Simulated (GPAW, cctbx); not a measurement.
# SiC under hydrostatic strain (HSE06): the 111 structure factor

Question: how do the X-ray and electron structure factors of 111 follow the lattice constant, and does the bonding part keep its size?

SiC (F-43m, 8 atoms in the cube) is run at 7 fixed lattice constants; settings at the smallest: HSE06, 500 eV, 6×6×6 k-points, Fermi–Dirac width 0.02 eV. All densities: GPAW, HSE06, all-electron density rebuilt from PAW with PBE cores, static atoms, no spin–orbit coupling; “free” means superposed spherical PBE atoms. The hybrid runs use crystal symmetry and one coarse mesh, with no separate check of either. F and V are absolute values.

```csv
a (Å),d (Å),F free (e),F crystal (e),ΔF (e),V free (V),V crystal (V),Δρ at the bond midpoint (e/Å³)
4.2048,2.4276,40.77,41.68,+0.90,7.393,6.999,+0.29
4.2705,2.4656,41.05,41.92,+0.86,7.176,6.806,+0.28
4.3800,2.5288,41.51,42.31,+0.79,6.832,6.500,+0.27
4.4369,2.5616,41.75,42.50,+0.76,6.661,6.348,+0.26
4.4939,2.5946,41.98,42.70,+0.72,6.495,6.201,+0.25
4.5552,2.6299,42.23,42.91,+0.68,6.323,6.048,+0.24
```

**Problem.** Fit |V(111)| of the crystal against a and predict it at a = 4.3274 Å.

Take x = a − 4.4. Least squares by hand for |V| = A + B·x, n = 6: Σx = -0.05870, Σy = 38.9020, Σx² = 0.089539, Σxy = -0.6224. B = (nΣxy − ΣxΣy)/(nΣx² − (Σx)²) = -2.7182, A = (Σy − BΣx)/n = 6.4571. Residuals: +0.011, -0.003, -0.011, -0.009, -0.001, +0.013 V.

At x = -0.0726 the line gives 6.654 V.

A parabola through the same points has an x² coefficient of +0.7675 (r.m.s. residual 0.000, against 0.009 for the line) and gives 6.645 V.

The withheld run gives 6.644 V: the line misses by +0.010 and the parabola by +0.001 V, on a range of 0.951 V across the series. Its full row: a (Å) 4.3274, d (Å) 2.4984, F free (e) 41.29, F crystal (e) 42.12, ΔF (e) +0.83, V free (V) 6.994, V crystal (V) 6.644, Δρ at the bond midpoint (e/Å³) +0.28.

|V| falls by 0.119 V, or 1.8 %, for each per cent of expansion. The bonding part ΔF goes from +0.90 e at the smallest cell to +0.68 e at the largest, so it shrinks as the cell expands. In V it is worth -5.3 to -4.3 %.

Wall times in the study that this comes from, which may hold more runs than are used here (SiC), on shared hosts:

| program | run | level | atoms | k-mesh | cutoff | hardware | runs | wall time |
| --- | --- | --- | --- | --- | --- | --- | --- | --- |
| GPAW | SCF and density | HSE06 | 2 | 6×6×6 | 500 eV | 4 MPI ranks of Intel Xeon 6975P-C (Granite Rapids) | 1 | 6.2 min |
| cctbx | structure factors | – | – | – | – | 1 thread of Intel Xeon 6975P-C (Granite Rapids) | 1 | 0.18 s |
| GPAW | SCF and density | HSE06 | 2 | 6×6×6 | 500 eV | 4 MPI ranks of AMD EPYC 7B13 (Zen 3) | 1 | 4.8 min |
| cctbx | structure factors | – | – | – | – | 1 thread of AMD EPYC 7B13 (Zen 3) | 1 | 0.32 s |
| GPAW | SCF and density | HSE06 | 2 | 6×6×6 | 500 eV | 4 MPI ranks of Arm Neoverse N1 | 3 | 8.3 to 20 min each |
| cctbx | structure factors | – | – | – | – | 1 thread of Arm Neoverse N1 | 3 | 0.36 to 0.99 s each |
| GPAW | SCF and density | HSE06 | 2 | 6×6×6 | 500 eV | 4 MPI ranks of AMD EPYC 9B45 (Zen 5) | 1 | 4.4 min |
| cctbx | structure factors | – | – | – | – | 1 thread of AMD EPYC 9B45 (Zen 5) | 1 | 0.16 s |
| GPAW | SCF and density | HSE06 | 2 | 6×6×6 | 500 eV | 4 MPI ranks of Arm Neoverse V2 | 1 | 8.7 min |
| cctbx | structure factors | – | – | – | – | 1 thread of Arm Neoverse V2 | 1 | 0.2 s |

Each time is that of one step. Some steps read the files of earlier runs, which need not all be listed here.

[Logs are printed without paths, hosts, clocks, repeated set-up lines and the standing remarks that a program may print on its own settings, such as how far it seeks lower states.]
